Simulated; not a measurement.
# Simulated STM of Co monolayer on Ir(111), started antiferromagnetic, part 3 of 3

Aim: Tersoff-Hamann images and vacuum spectra of Co monolayer on Ir(111), started antiferromagnetic.

Plane-wave DFT, PBE, built-in PAW (the session's first sound run).

So far, absolute magnetization (μB): step 3 (images and spectra) 3.98.

In doubt: warnings of the run leave room for a lower electronic state, so energies may not be the lowest and differences between runs may mislead.

### Step 4. Varying the input

Level of this step: plane-wave DFT, PBE, built-in PAW; Tersoff-Hamann images.

A run with a changed input: it repeats the earlier run that gave the images with kpoints.mp_grid.grid from [12, 24, 1] to [3, 6, 1]; its output block differs too.

input.yaml

```yaml
crystal:
  lattice:
    - [5.4305800795, 0.0, 0.0]
    - [1.3576450199, 2.3515101531, 0.0]
    - [0.0, 0.0, 25.7265878986]
  atoms:
    - { symbol: Ir, position: [0.33333333, 0.66666667, 0.3303974874] }
    - { symbol: Ir, position: [0.83333333, 0.66666667, 0.3303974874] }
    - { symbol: Ir, position: [0.0, 0.0, 0.4165738992] }
    - { symbol: Ir, position: [0.5, 0.0, 0.4165738992] }
    - { symbol: Ir, position: [0.1661677934, 0.3338322066, 0.5031698862] }
    - { symbol: Ir, position: [0.6661677931, 0.3338322069, 0.5031698855] }
    - { symbol: Ir, position: [0.3328871718, 0.6671128282, 0.5911855685] }
    - { symbol: Ir, position: [0.8328871608, 0.6671128392, 0.5911855672] }
    - { symbol: Co, position: [0.0019743854, -0.0019743854, 0.6695717807], spin: 3.0 }
    - { symbol: Co, position: [0.5019743905, -0.0019743905, 0.6695717849], spin: -3.0 }
magnetization:
  spin_polarized: true
kpoints:
  mp_grid: { grid: [3, 6, 1] }
hamiltonian:
  xc: pbe
scf:
  occupations: { method: fermi_dirac, width: 0.05 }
  convergence: { dr2_threshold: 1.0e-09 }
  n_extra_bands: 22
efield:
  axis: 3
  dipole_correction: true
  ramp_position: 0.97
  ramp_width: 0.06
output:
  band_densities: [{ e_range: [-0.7, 0] }, { e_range: [0, 0.7] }]
  write_potential: true
  write_density: true
  volumetric_format: npy
```

The run is started by

```
$ dft run input.yaml --threads 4 --pin off --max-ram 6144MiB --backend cpu --events-out ev --progress --plain --runs-dir out
```

Numbers of over 12 decimals in the logs are rounded to 6 here.

Output:

```text
[...]
Crystal: 10 atoms, lattice volume = 328.530 Å³
Basis set: ecut = 420 eV, 6423 PW (Γ)
Bands: 107, of which v1, the nominal top of the filled ones, is band 85 counted from 1 (84 counted from 0)
Symmetry: 2 space group operations
k-points: 8 of 18 (time reversal used)
[...]
Starting moments: Σ|m| = 6 μB on 2 of 10 sites
[...]
SCF iter   1: F=—  HF=-105730.587341 eV  |F-HF|=—  |Δ(HF+E_count)|=         —  Δρ=3.05e-2 (↑3.05e-2 ↓3.05e-2)  dr2=1.05e1  dr2_m=2.02e0  M=0.000 μB ∫|m|=4.707 μB  β_m=0.30  ethr=3.10e-3  p=0.000 e·Å  D=3.28e-7 V/Å  ΔV_dip=-0.00 eV  dr2_dipole=6.73e-1  V_vac-E_F(+/−)=6.67/6.67 eV  ⟨swp⟩=7.8  Hψ=7705  notcnv=0  defer=17
[...]
SCF iter  20: F=-105730.333658 eV  HF=-105730.333658 eV  |F-HF|=1.46e-11  |Δ(HF+E_count)|=  1.75e-10  Δρ=1.90e-7 (↑1.48e-7 ↓1.90e-7)  dr2=3.08e-10  dr2_m=8.62e-12  M=0.000 μB ∫|m|=3.983 μB  ethr=1.00e-12  p=0.057 e·Å  D=3.12e-2 V/Å  ΔV_dip=-0.80 eV  dr2_dipole=9.46e-12  V_vac-E_F(+/−)=4.63/5.44 eV  ⟨swp⟩=12.3  Hψ=5390  notcnv=0
SCF 1 converged in 20 iterations: F = -105730.333658 eV  dr2 = 3.08e-10
[...]
SCF converged after 20 iterations
Magnetization: 0.0000 μB (85.0000 up, 85.0000 down)
Absolute magnetization: 3.9866 μB (∫|ρ↑−ρ↓|, with the PAW one-centre terms)
[...]
Per-site moments (μB) at R_I (Å): [(0.082938, 1.120057), (-0.082939, 1.120057), (-0.00834901, 1.120057), (0.0083491, 1.120057), (0.060702, 1.120057), (-0.060702, 1.120057), (-0.060322, 1.050762), (0.060322, 1.050762), (1.596620, 1.050762), (-1.596619, 1.050762)]
Free energy (F): -105730.333658 eV
[...]
Internal energy: -105730.236391 eV  (E = F + TS)
E sigma→0 (E₀):  -105730.285025 eV
Entropy (-TS):   -0.097266 eV (-9.727 meV/atom)
Fermi energy:    7.164086 eV
Dipole field:    D = 0.031199 V/Å  (p = 0.056644 e·Å, saw-weighted, corrected)
Work function:   Φ+ = 4.6348 eV   Φ− = 5.4374 eV
[...]
--- Band table (eV; the first three rows and the last of 16) ---
  k-point 0 ↑: bands = [... 81 lower, 6.7639, 6.8388, 7.0235, 7.3772, 7.3845, 7.3890, 7.6298, 7.6929, ... 18 higher]
  k-point 1 ↑: bands = [... 81 lower, 6.3460, 6.5350, 6.5991, 6.7285, 6.8543, 6.9965, 7.3436, 7.4422, ... 18 higher]
  k-point 2 ↑: bands = [... 81 lower, 6.8881, 6.9540, 7.0858, 7.2880, 7.3141, 7.3979, 7.5333, 7.6432, ... 18 higher]
  k-point 7 ↓: bands = [... 81 lower, 6.3175, 6.5489, 6.6038, 6.9495, 7.0116, 7.1127, 7.2411, 7.3400, ... 18 higher]
--- Band densities, each state counted as filled ---
  window                                       electrons  max residual (eV)  cut levels
  e_range: [-0.7, 0]                 5.666667 + 5.666667             3.4e-6           0
  e_range: [0, 0.7]                  5.222222 + 5.222222             4.3e-4           0
```

The job ended after 40 s (4 threads of Arm Neoverse V1, shared host; peak memory 1.3 GiB).

```csv
quantity,this run,earlier run,difference
"work function, upper face (eV)",4.635,4.735,-0.100
"work function, lower face (eV)",5.437,5.513,-0.075
dipole along the normal (e·Å),0.05664,0.05491,0.0017
decay constant at -0.7 V (Å⁻¹),1.168,1.144,0.024
"corrugation at -0.7 V, setpoint from 3 Å (Å)",0.01581,0.01260,0.0032
"corrugation at -0.7 V, setpoint from 3 Å, polarised tip (Å)",0.08463,0.1123,-0.028
decay constant at +0.7 V (Å⁻¹),1.047,1.081,-0.034
"corrugation at +0.7 V, setpoint from 3 Å (Å)",0.04322,0.05468,-0.011
```

What moves beyond 0.01 in its unit (for the dipole 0.5 % and 5e-5 e·Å, for corrugations under 0.1 Å a tenth of their size): work function, upper face (-0.1 eV), work function, lower face (-0.0754 eV), dipole along the normal (+0.00174 e·Å), decay constant at +0.7 V (-0.0341 Å⁻¹) and corrugation at -0.7 V, setpoint from 3 Å, polarised tip (-0.0277 Å), among others.

The change shows in the results, which are not taken further.

### Step 5. Summary of results

```json
{
  "work function": "4.73 eV",
  "filled states, sample bias -0.2 V, setpoint the mean density at 3 Å": "corrugation 0.020 Å, highest over Co",
  "filled states, sample bias -0.2 V, setpoint the mean density at 4.5 Å": "corrugation 0.0016 Å, too flat to name a site",
  "filled states, sample bias -0.7 V, setpoint the mean density at 3 Å": "corrugation 0.013 Å, highest over Co",
  "filled states, sample bias -0.7 V, setpoint the mean density at 4.5 Å": "corrugation 0.0020 Å, too flat to name a site",
  "filled states, sample bias -1.5 V, setpoint the mean density at 3 Å": "corrugation 0.0054 Å, too flat to name a site",
  "filled states, sample bias -1.5 V, setpoint the mean density at 4.5 Å": "corrugation 0.0022 Å, too flat to name a site",
  "empty states, sample bias +0.2 V, setpoint the mean density at 3 Å": "corrugation 0.070 Å, highest over Co",
  "empty states, sample bias +0.2 V, setpoint the mean density at 4.5 Å": "corrugation 0.0084 Å, too flat to name a site",
  "empty states, sample bias +0.7 V, setpoint the mean density at 3 Å": "corrugation 0.055 Å, highest over Co",
  "empty states, sample bias +0.7 V, setpoint the mean density at 4.5 Å": "corrugation 0.0050 Å, too flat to name a site",
  "empty states, sample bias +1.5 V, setpoint the mean density at 3 Å": "corrugation 0.048 Å, highest over Co",
  "empty states, sample bias +1.5 V, setpoint the mean density at 4.5 Å": "corrugation 0.0043 Å, too flat to name a site"
}
```

The bright spots lie over Co in the filled states and over Co in the empty states, with corrugations from 0.0016 to 0.070 Å. Between 3 and 5 Å the density falls as exp(−2κz) with κ from 1.04 to 1.20 Å⁻¹, so the current drops by a factor of 8.0 to 11 per ångström. A spin-polarised tip changes the corrugation; over all biases run the largest change is from 0.0054 to 0.13 Å. Atoms of opposite moment, alike to a plain tip, then look different. The Tersoff-Hamann model takes an s-wave tip and leaves out forces between tip and sample. The in-plane cell was held at the value typed in, not relaxed. The program found another magnetic order that lies lower in at least one run, so the order shown is not the ground state. Spin-orbit coupling is left out, which matters for the bands of elements this heavy. The program flags that a lower electronic or magnetic state may exist in some of these runs, so differences between them are in doubt.

[Logs are printed without paths, hosts, clocks, repeated set-up lines and the standing remarks that a program may print on its own settings, such as how far it seeks lower states.]

[Hosts, paths, dates, database ids (printed as entryN), source tags and the programs' standing remarks are cut or masked in the printed files.]
